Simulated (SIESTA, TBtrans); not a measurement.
# Green-function transport: 1 layer of Pb in Ca(111), on the host's in-plane sites, first of a series, part 2 of 4

How does the conductance change along a series of junctions, the first being 1 layer of Pb in Ca(111), on the host's in-plane sites? The current runs along the third cell vector; the first and last atoms are layers of the leads.

SIESTA 5.4.2 and TBtrans 5.4.2; LDA, numerical atomic orbitals (SZP), PseudoDojo norm-conserving files converted to PSML; Green functions with half-infinite leads (the session's first sound run).

So far. Step 2 (One principal layer of the lead): SIESTA lists orbital radii in bohr. The longest on the lead's atoms, 8.35 bohr, is 4.42 Å, so two such orbitals overlap up to 8.83 Å; the nearest atoms of layers two apart are 12.95 Å apart. The projectors of the pseudopotentials let the Hamiltonian reach a little farther than the overlap. Step 3 (The junction at zero bias, 15 atoms, case layers 1): This run is periodic; the leads' self-energies come in only at the next step.

## Step 4: T(E) at 0 V, 15 atoms, case layers 1

This step: LDA, numerical atomic orbitals (SZP), PseudoDojo norm-conserving files converted to PSML; Hamiltonian of the periodic cell between leads' self-energies (TBtrans 5.4.2).

With the Hamiltonian fixed, the transmission follows on an energy grid along the real axis; no further self-consistency is needed.

Input file TBT.fdf:

```
TS.Voltage 0 eV
TBT.HS DEV.TSHS
%block TBT.k
  14 0 0 0.0
  0 14 0 0.0
  0 0 1 0.0
%endblock TBT.k
%block TBT.Contour.line
  from -1.02 eV to 1.02 eV
  delta 0.04 eV
  method mid-rule
%endblock TBT.Contour.line
TBT.T.Bulk true
TBT.DOS.Gf true
TBT.T.Eig 0
TBT.Elecs.Eta 0.0001 eV
%include DEV.fdf
```

Command:

```sh
$ OMP_NUM_THREADS=1 mpirun -n 2 tbtrans TBT.fdf > s0.tbt0.out
```

Log:

```text
[set-up: chosen lines alone; mixer, timer, moment and ruler lines and repeats of a warning are left out throughout]
                           *  WELCOME TO TBtrans  *
reinit: Reading from file TBT.fdf
reinit: System Label: DEV
tbt: Number of transport k-points = 100
tbt: Electronic temperature (reference)             =  300.0000 K
tbt: No applied bias
tbt:           >> Electrodes <<
tbt: >> Left
tbt:   Chemical shift                               =    0.000000 eV
tbt:   Electronic temperature                       =  300.000000 K
tbt:   Electrode self-energy imaginary Eta          =  0.1000E-03 eV
tbt: >> Right
tbt:   Chemical shift                               =    0.000000 eV
tbt:   Electronic temperature                       =  300.000000 K
tbt:   Electrode self-energy imaginary Eta          =  0.1000E-03 eV
ts:              >> TBtrans contour <<
 Left principal cell is perfect!
 Right principal cell is perfect!
Region (9): [A]-device
  [ 4 -- 12 ]
  [ 1 -- 3 ]
  [ 4 -- 5 ]
  [ 13 -- 15 ]
  [ 11 -- 12 ]
Region (5): [TRI] device region
tbt: [memory] sum of electrode and sparse: 857.492 kB
tbt: Estimated file size of DEV.TBT.nc: 2.516 MB
[...]
Currents (ensure entire Fermi function window):
Left -> Right, V [V] / I [A]:  0.00000     V /  0.00000     A
Left -> Right, V [V] / P [W]:  0.00000     V /  0.00000     W
```

Elapsed: 8.3 s, on 2 MPI ranks of Arm Neoverse V1, shared host; peak memory 0.17 GiB.

Numbers from this step:

- transmission at the Fermi level: 0.6487
- open channels of the lead: 1.260
- conductance: 0.6655 G₀
- conductance per area: 3.91e14 S/m²

One spin. The transmission by energy, zero at the Fermi level:

| energy (eV) | transmission |
| --- | --- |
| -1.000 | 0.808 |
| -0.920 | 0.788 |
| -0.880 | 0.807 |
| -0.800 | 0.811 |
| -0.720 | 0.784 |
| -0.640 | 0.753 |
| -0.600 | 0.710 |
| -0.520 | 0.699 |
| -0.440 | 0.766 |
| -0.360 | 0.737 |
| -0.320 | 0.742 |
| -0.240 | 0.717 |
| -0.160 | 0.704 |
| -0.120 | 0.698 |
| -0.040 | 0.704 |
| 0.000 | 0.649 |
| 0.040 | 0.650 |
| 0.120 | 0.626 |
| 0.160 | 0.617 |
| 0.240 | 0.661 |
| 0.320 | 0.635 |
| 0.360 | 0.622 |
| 0.400 | 0.680 |
| 0.440 | 0.664 |
| 0.520 | 0.737 |
| 0.600 | 0.754 |
| 0.640 | 0.735 |
| 0.720 | 0.667 |
| 0.800 | 0.704 |
| 0.880 | 0.759 |
| 0.920 | 0.786 |
| 0.960 | 0.793 |
| 1.000 | 0.783 |

At the mean Fermi level; k in fractions of b1, b2. Transmission by k, the first 40 of 100 rows:

```csv
k1,k2,weight,t
-0.4286,-5.31e-18,0.0102,0.825
-0.3571,-1.86e-17,0.0102,0.679
-0.2857,-1.77e-17,0.0102,4.51e-8
-0.2143,-2.65e-18,0.0102,0.9997
-0.1429,-8.85e-18,0.0102,0.9579
-0.07143,-4.42e-18,0.0102,0.9483
0,0,0.005102,0.9518
0.5,1.34e-17,0.005102,0.8899
-0.4286,0.07143,0.0102,0.9559
-0.3571,0.07143,0.0102,0.6453
-0.2857,0.07143,0.0102,0.5721
-0.2143,0.07143,0.0102,0.03228
-0.1429,0.07143,0.0102,0.9828
-0.07143,0.07143,0.0102,0.9527
0,0.07143,0.0102,0.9483
0.07143,0.07143,0.0102,0.9483
0.1429,0.07143,0.0102,0.9527
0.2143,0.07143,0.0102,0.9828
0.2857,0.07143,0.0102,0.03229
0.3571,0.07143,0.0102,0.572
0.4286,0.07143,0.0102,0.6453
0.5,0.07143,0.0102,0.9559
-0.4286,0.1429,0.0102,1.034
-0.3571,0.1429,0.0102,0.7852
-0.2857,0.1429,0.0102,0.7308
-0.2143,0.1429,0.0102,0.1389
-0.1429,0.1429,0.0102,0.7828
-0.07143,0.1429,0.0102,0.9828
0,0.1429,0.0102,0.9579
0.07143,0.1429,0.0102,0.9527
0.1429,0.1429,0.0102,0.9579
0.2143,0.1429,0.0102,0.9828
0.2857,0.1429,0.0102,0.7828
0.3571,0.1429,0.0102,0.1389
0.4286,0.1429,0.0102,0.7308
0.5,0.1429,0.0102,0.7852
-0.4286,0.2143,0.0102,0.6341
-0.3571,0.2143,0.0102,0.6341
-0.2857,0.2143,0.0102,0.2645
-0.2143,0.2143,0.0102,0.7201
```

Mulliken DOS an atom, one spin over height of the atomic layer and energy from the Fermi level.

Ten even steps from '_' (0.194 states/eV) to '@' (0.479 states/eV), each cell a mean:
```
--==::++::==--==--
++**--##--**++%%##
++++::@@::++==++**
++++..**..++==--++
++++__..__++==--++
==++______++====++
++++..__..==++====
++==..__..==**##==
++==..__..==++##**
::==......==::====
--==::##::==------
==++--**::++==----
++++..__..++++--==
==++..--..++++====
--==..++..======--
--==..--..====--::
====..++..==++++--
----..**..--==++--
::--__==__--::--..
::--__::__--::----
..::__::__--....::
..::__--__::::____
```
Columns: height of the atomic layer (Å) from 11.2 to 35.9 (not evenly spaced); rows upwards: energy from the Fermi level (eV) from -1 to 1.

One spin. Table of open channels of the lead by energy, zero at the Fermi level:

| energy (eV) | open channels of the lead |
| --- | --- |
| -1.000 | 1.01 |
| -0.960 | 0.994 |
| -0.880 | 1.02 |
| -0.840 | 1.08 |
| -0.800 | 0.954 |
| -0.720 | 1.05 |
| -0.680 | 1.08 |
| -0.640 | 1.14 |
| -0.560 | 1.08 |
| -0.520 | 1.08 |
| -0.440 | 1.11 |
| -0.400 | 1.11 |
| -0.360 | 1.08 |
| -0.280 | 1.11 |
| -0.240 | 1.11 |
| -0.200 | 1.17 |
| -0.120 | 1.14 |
| -0.080 | 1.20 |
| -0.040 | 1.20 |
| 0.000 | 1.26 |
| 0.040 | 1.20 |
| 0.080 | 1.20 |
| 0.120 | 1.18 |
| 0.200 | 1.12 |
| 0.240 | 1.09 |
| 0.280 | 1.06 |
| 0.360 | 1.12 |
| 0.400 | 1.09 |
| 0.440 | 1.09 |
| 0.520 | 1.09 |
| 0.560 | 1.03 |
| 0.640 | 1.06 |
| 0.680 | 1.03 |
| 0.720 | 1.06 |
| 0.800 | 1.03 |
| 0.840 | 1.15 |
| 0.880 | 1.15 |
| 0.960 | 1.09 |
| 1.000 | 1.09 |

One spin; device region. Density of states, device against energy, zero at the Fermi level; read off at these points:

energy (eV), density of states, device (states/eV) and a bar from the least value:
```
   -1.000       2.20 #
   -0.960       2.15 
   -0.880       2.16 
   -0.840       2.43 #####
   -0.800       2.30 ###
   -0.720       2.33 ###
   -0.680       2.35 ####
   -0.640       2.76 ############
   -0.560       2.61 #########
   -0.520       2.91 ###############
   -0.440       2.61 #########
   -0.400       2.53 #######
   -0.360       2.65 ##########
   -0.280       2.75 ############
   -0.240       2.68 ##########
   -0.200       2.88 ##############
   -0.120       2.66 ##########
   -0.080       2.64 #########
   -0.040       2.70 ###########
    0.000       3.48 ##########################
    0.040       2.56 ########
    0.080       2.54 #######
    0.120       2.54 ########
    0.200       2.90 ###############
    0.240       2.75 ############
    0.280       2.72 ###########
    0.360       2.87 ##############
    0.400       2.85 ##############
    0.440       2.59 ########
    0.520       2.81 #############
    0.560       2.64 #########
    0.640       2.65 ##########
    0.680       2.71 ###########
    0.720       2.99 ################
    0.760       3.09 ##################
    0.800       2.93 ###############
    0.840       3.70 ##############################
    0.880       3.30 ######################
    0.960       2.70 ###########
    1.000       2.65 ##########
```

The conductance is 0.666 G0. By hand: With G0 = 2e²/h = 77.48 µS, G = 0.666 × 77.48 µS = 51.6 µS, a resistance of 19.4 kΩ a cell. Per area that is a resistance of 0.00256 Ω µm², or 1.16 fΩ m² once the contact resistance of the lead's 1.218 channels (thermal mean) is taken off.

## Step 5: Self-consistent junction, 0 V, 15 atoms, case layers 2

This step: LDA, numerical atomic orbitals (SZP), PseudoDojo norm-conserving files converted to PSML; periodic run of the junction (SIESTA 5.4.2).

System of this step: 2 layers of Pb in Ca(111), on the host's in-plane sites. The cell holds 15 atoms: 13 Ca and 2 Pb. Its edges and angles: a = 3.903 Å, b = 3.903 Å, c = 46.253 Å, α = 90.0°, β = 90.0°, γ = 60.0°. Regions: left electrode layer, 3 atoms (3 Ca); scattering region, 9 atoms (7 Ca and 2 Pb); right electrode layer, 3 atoms (3 Ca). The structure's axis is c.

Changed here: layers 2.

Input file DEV.fdf:

```
SystemLabel DEV
NumberOfAtoms 15
NumberOfSpecies 2
%block ChemicalSpeciesLabel
  1 20 Ca
  2 82 Pb
%endblock ChemicalSpeciesLabel
LatticeConstant 1.0 Ang
%block LatticeVectors
  3.903229 0.000000 0.000000
  1.951615 3.380296 0.000000
  0.000000 0.000000 46.253410
%endblock LatticeVectors
AtomicCoordinatesFormat Ang
%block AtomicCoordinatesAndAtomicSpecies
  0.000000 0.000000 1.593487 1
  1.951615 1.126765 4.780460 1
  3.903229 2.253531 7.967434 1
  0.000000 0.000000 11.154407 1
  1.951615 1.126765 14.341381 1
  3.903229 2.253531 17.528354 1
  0.000000 0.000000 20.327530 2
  1.951615 1.126765 22.738907 2
  3.903229 2.253531 25.538082 1
  0.000000 0.000000 28.725056 1
  1.951615 1.126765 31.912029 1
  3.903229 2.253531 35.099003 1
  0.000000 0.000000 38.285976 1
  1.951615 1.126765 41.472950 1
  3.903229 2.253531 44.659923 1
%endblock AtomicCoordinatesAndAtomicSpecies
XC.Functional LDA
XC.Authors PW92
PAO.BasisSize SZP
PAO.EnergyShift 0.01 Ry
PAO.SplitNorm 0.15
Mesh.Cutoff 300 Ry
ElectronicTemperature 300 K
Spin non-polarized
MaxSCFIterations 200
SCF.MustConverge true
SCF.DM.Tolerance 0.0001
SCF.H.Tolerance 0.001 eV
SCF.Mixer.Method Pulay
SCF.Mixer.Weight 0.05
SCF.Mixer.History 10
WriteMullikenPop 1
%block kgrid.MonkhorstPack
  8 0 0 0.0
  0 8 0 0.0
  0 0 2 0.0
%endblock kgrid.MonkhorstPack
%block TS.Elecs
  Left
  Right
%endblock TS.Elecs
%block TS.Elec.Left
  HS ELEC.TSHS
  chemical-potential Left
  semi-inf-direction -A3
  electrode-position 1
  bulk true
  Eta 0.0001 eV
  Out-of-core true
  tbt.Out-of-core false
%endblock TS.Elec.Left
%block TS.Elec.Right
  HS ELEC.TSHS
  chemical-potential Right
  semi-inf-direction +A3
  electrode-position end -1
  bulk true
  Eta 0.0001 eV
  Out-of-core true
  tbt.Out-of-core false
%endblock TS.Elec.Right
%block TS.ChemPots
  Left
  Right
%endblock TS.ChemPots
%block TS.ChemPot.Left
  mu V/2
  contour.eq
    begin
      C-Left
      T-Left
    end
%endblock TS.ChemPot.Left
%block TS.Contour.C-Left
  part circle
  from -70.0 eV + V/2 to -10 kT + V/2
  points 40
  method g-legendre
%endblock TS.Contour.C-Left
%block TS.Contour.T-Left
  part tail
  from prev to inf
  points 10
  method g-fermi
%endblock TS.Contour.T-Left
%block TS.ChemPot.Right
  mu -V/2
  contour.eq
    begin
      C-Right
      T-Right
    end
%endblock TS.ChemPot.Right
%block TS.Contour.C-Right
  part circle
  from -70.0 eV - V/2 to -10 kT - V/2
  points 40
  method g-legendre
%endblock TS.Contour.C-Right
%block TS.Contour.T-Right
  part tail
  from prev to inf
  points 10
  method g-fermi
%endblock TS.Contour.T-Right
TS.Elecs.Neglect.Principal true
TS.Contours.Eq.Pole 2.5 eV
%block TS.Contours.nEq
  neq
%endblock TS.Contours.nEq
%block TS.Contour.nEq.neq
  part line
  from -|V|/2 - 5 kT to |V|/2 + 5 kT
  delta 0.02 eV
  method mid-rule
%endblock TS.Contour.nEq.neq
Diag.ParallelOverK true
SaveElectrostaticPotential true
DM.UseSaveDM true
SolutionMethod diagon
TS.HS.Save true
```

Command:

```sh
$ OMP_NUM_THREADS=1 mpirun -n 2 siesta DEV.fdf > s1.scf0.out
```

Log:

```text
[...]
initatomlists: Number of atoms, orbitals, and projectors:     15   132   270
siesta: k-grid: Number of k-points = 77
Attempting to read DM from file... Failed...
InitMesh: MESH = 36 x 36 x 486 = 629856
[...]
iscf     Eharris(eV)        E_KS(eV)     FreeEng(eV)     dDmax    Ef(eV) dHmax(eV)
[...]
scf:   20   -17484.058581   -17484.058580   -17484.083036  0.000040 -3.160783  0.003169
   scf:   21   -17484.058581   -17484.058580   -17484.083036  0.000051 -3.160835  0.001416
   scf:   22   -17484.058582   -17484.058581   -17484.083036  0.000031 -3.160911  0.002804
   scf:   23   -17484.058582   -17484.058582   -17484.083036  0.000018 -3.160952  0.000427
[...]
SCF Convergence by DM+H criterion
max |DM_out - DM_in|         :     0.0000178732
max |H_out - H_in|      (eV) :     0.0004265745
SCF cycle converged after 23 iterations
siesta:         Total =  -17484.058582
siesta:         Fermi =      -3.160952
Job completed
```

Elapsed: 31 s, on 2 MPI ranks; peak memory 0.54 GiB.

Counted from each run's Fermi level, the end layer's on-site energies lie 0.0054 eV from those of the bulk electrode, a small step on average.

## Step 6: Transmission at zero bias, 15 atoms, case layers 2

This step: LDA, numerical atomic orbitals (SZP), PseudoDojo norm-conserving files converted to PSML; Hamiltonian of the periodic cell between leads' self-energies (TBtrans 5.4.2).

TBT.fdf is that of step 4.

Command:

```sh
$ OMP_NUM_THREADS=1 mpirun -n 2 tbtrans TBT.fdf > s1.tbt0.out
```

Log:

```text
[set-up: chosen lines alone; mixer, timer, moment and ruler lines and repeats of a warning are left out throughout]
                           *  WELCOME TO TBtrans  *
reinit: Reading from file TBT.fdf
reinit: System Label: DEV
tbt: Number of transport k-points = 100
tbt: Electronic temperature (reference)             =  300.0000 K
tbt: No applied bias
tbt:           >> Electrodes <<
tbt: >> Left
tbt:   Chemical shift                               =    0.000000 eV
tbt:   Electronic temperature                       =  300.000000 K
[...]
tbt:   Electronic temperature                       =  300.000000 K
tbt:   Electrode self-energy imaginary Eta          =  0.1000E-03 eV
ts:              >> TBtrans contour <<
 Left principal cell is perfect!
 Right principal cell is perfect!
Region (9): [A]-device
  [ 4 -- 12 ]
  [ 1 -- 3 ]
  [ 4 -- 5 ]
  [ 13 -- 15 ]
  [ 11 -- 12 ]
Region (5): [TRI] device region
tbt: [memory] sum of electrode and sparse: 0.982 MB
tbt: Estimated file size of DEV.TBT.nc: 2.633 MB
[...]
Currents (ensure entire Fermi function window):
Left -> Right, V [V] / I [A]:  0.00000     V /  0.00000     A
Left -> Right, V [V] / P [W]:  0.00000     V /  0.00000     W
```

It took 8.8 s on 2 MPI ranks; peak memory 0.18 GiB.

One spin. Transmission against energy, zero at the Fermi level:

```csv
energy (eV),transmission
-1.000,0.641
-0.960,0.635
-0.880,0.650
-0.840,0.641
-0.800,0.598
-0.720,0.642
-0.680,0.662
-0.640,0.663
-0.560,0.690
-0.520,0.701
-0.440,0.739
-0.400,0.763
-0.360,0.753
-0.280,0.753
-0.240,0.758
-0.200,0.757
-0.120,0.748
-0.080,0.762
-0.040,0.761
0.000,0.810
0.040,0.799
0.080,0.782
0.120,0.755
0.200,0.628
0.240,0.637
0.280,0.649
0.360,0.644
0.400,0.701
0.440,0.710
0.520,0.746
0.560,0.703
0.600,0.731
0.640,0.722
0.680,0.692
0.720,0.711
0.760,0.756
0.800,0.710
0.840,0.698
0.880,0.709
0.960,0.719
1.000,0.737
```

The conductance is 0.788 G0, 18 % over that of the case layers 1. Per area that is a resistance of 0.00216 Ω µm², or 0.764 fΩ m² once the contact resistance of the lead's 1.218 channels (thermal mean) is taken off.

## Step 7: Self-consistent junction, 0 V, 15 atoms, case layers 3

This step: LDA, numerical atomic orbitals (SZP), PseudoDojo norm-conserving files converted to PSML; periodic run of the junction (SIESTA 5.4.2).

System of this step: 3 layers of Pb in Ca(111), on the host's in-plane sites. The cell holds 15 atoms: 12 Ca and 3 Pb. Its edges and angles: a = 3.903 Å, b = 3.903 Å, c = 45.478 Å, α = 90.0°, β = 90.0°, γ = 60.0°. Regions: left electrode layer, 3 atoms (3 Ca); scattering region, 9 atoms (6 Ca and 3 Pb); right electrode layer, 3 atoms (3 Ca). The structure's axis is c.

Changed here: layers 3.

Changes to DEV.fdf since step 5:

```diff
@@ -11,3 +11,3 @@
   1.951615 3.380296 0.000000
-  0.000000 0.000000 46.253410
+  0.000000 0.000000 45.477814
 %endblock LatticeVectors
@@ -23,9 +23,9 @@
   1.951615 1.126765 22.738907 2
-  3.903229 2.253531 25.538082 1
-  0.000000 0.000000 28.725056 1
-  1.951615 1.126765 31.912029 1
-  3.903229 2.253531 35.099003 1
-  0.000000 0.000000 38.285976 1
-  1.951615 1.126765 41.472950 1
-  3.903229 2.253531 44.659923 1
+  3.903229 2.253531 25.150284 2
+  0.000000 0.000000 27.949460 1
+  1.951615 1.126765 31.136433 1
+  3.903229 2.253531 34.323407 1
+  0.000000 0.000000 37.510380 1
+  1.951615 1.126765 40.697354 1
+  3.903229 2.253531 43.884327 1
 %endblock AtomicCoordinatesAndAtomicSpecies
```

Command:

```sh
$ OMP_NUM_THREADS=1 mpirun -n 2 siesta DEV.fdf > s2.scf0.out
```

Log:

```text
[...]
initatomlists: Number of atoms, orbitals, and projectors:     15   138   270
siesta: k-grid: Number of k-points = 77
Attempting to read DM from file... Failed...
InitMesh: MESH = 36 x 36 x 480 = 622080
[...]
iscf     Eharris(eV)        E_KS(eV)     FreeEng(eV)     dDmax    Ef(eV) dHmax(eV)
[...]
scf:   19   -18344.048393   -18344.048390   -18344.069470  0.000125 -3.185827  0.000955
   scf:   20   -18344.048391   -18344.048391   -18344.069470  0.000017 -3.185838  0.001041
   scf:   21   -18344.048390   -18344.048390   -18344.069470  0.000006 -3.185837  0.001128
   scf:   22   -18344.048391   -18344.048391   -18344.069470  0.000017 -3.185862  0.000394
[...]
SCF Convergence by DM+H criterion
max |DM_out - DM_in|         :     0.0000173395
max |H_out - H_in|      (eV) :     0.0003941095
SCF cycle converged after 22 iterations
siesta:         Total =  -18344.048391
siesta:         Fermi =      -3.185862
Job completed
```

The job ended after 33 s (2 MPI ranks; peak memory 0.56 GiB).

Counted from each run's Fermi level, the end layer's on-site energies lie 0.0052 eV from those of the bulk electrode, a small step on average.

## Step 8: T(E) at 0 V, 15 atoms, case layers 3

This step: LDA, numerical atomic orbitals (SZP), PseudoDojo norm-conserving files converted to PSML; Hamiltonian of the periodic cell between leads' self-energies (TBtrans 5.4.2).

TBT.fdf is that of step 6.

Command:

```sh
$ OMP_NUM_THREADS=1 mpirun -n 2 tbtrans TBT.fdf > s2.tbt0.out
```

Log:

```text
[set-up: chosen lines alone; mixer, timer, moment and ruler lines and repeats of a warning are left out throughout]
                           *  WELCOME TO TBtrans  *
reinit: Reading from file TBT.fdf
reinit: System Label: DEV
tbt: Number of transport k-points = 100
tbt: Electronic temperature (reference)             =  300.0000 K
tbt: No applied bias
tbt:           >> Electrodes <<
tbt: >> Left
tbt:   Chemical shift                               =    0.000000 eV
tbt:   Electronic temperature                       =  300.000000 K
[...]
tbt:   Electronic temperature                       =  300.000000 K
tbt:   Electrode self-energy imaginary Eta          =  0.1000E-03 eV
ts:              >> TBtrans contour <<
 Left principal cell is perfect!
 Right principal cell is perfect!
Region (9): [A]-device
  [ 4 -- 12 ]
  [ 1 -- 3 ]
  [ 4 -- 5 ]
  [ 13 -- 15 ]
  [ 11 -- 12 ]
Region (5): [TRI] device region
tbt: [memory] sum of electrode and sparse: 1.159 MB
tbt: Estimated file size of DEV.TBT.nc: 2.750 MB
[...]
Currents (ensure entire Fermi function window):
Left -> Right, V [V] / I [A]:  0.00000     V /  0.00000     A
Left -> Right, V [V] / P [W]:  0.00000     V /  0.00000     W
```

Wall time 9.4 s (2 MPI ranks); peak memory 0.18 GiB.

One spin. Transmission against energy, zero at the Fermi level:

| energy (eV) | transmission |
| --- | --- |
| -1.000 | 0.652 |
| -0.920 | 0.606 |
| -0.800 | 0.593 |
| -0.720 | 0.625 |
| -0.640 | 0.691 |
| -0.600 | 0.648 |
| -0.520 | 0.646 |
| -0.440 | 0.603 |
| -0.320 | 0.619 |
| -0.240 | 0.606 |
| -0.160 | 0.608 |
| -0.040 | 0.607 |
| 0.000 | 0.656 |
| 0.040 | 0.644 |
| 0.160 | 0.614 |
| 0.240 | 0.618 |
| 0.320 | 0.716 |
| 0.440 | 0.712 |
| 0.520 | 0.703 |
| 0.600 | 0.647 |
| 0.640 | 0.663 |
| 0.720 | 0.613 |
| 0.800 | 0.647 |
| 0.920 | 0.586 |
| 1.000 | 0.614 |

The conductance is 0.635 G0, 4.6 % under that of the case layers 1. Per area that is a resistance of 0.00268 Ω µm², or 1.28 fΩ m² once the contact resistance of the lead's 1.218 channels (thermal mean) is taken off.

[end of part 2 of 4]

[Logs are printed without paths, hosts, clocks, repeated set-up lines and the standing remarks that a program may print on its own settings, such as how far it seeks lower states.]

[Hosts, paths, dates, database ids (printed as entryN), source tags and the programs' standing remarks are cut or masked in the printed files.]

[The hand estimate by Mott's formula is printed only where it lies within 25 % of the full integral.]
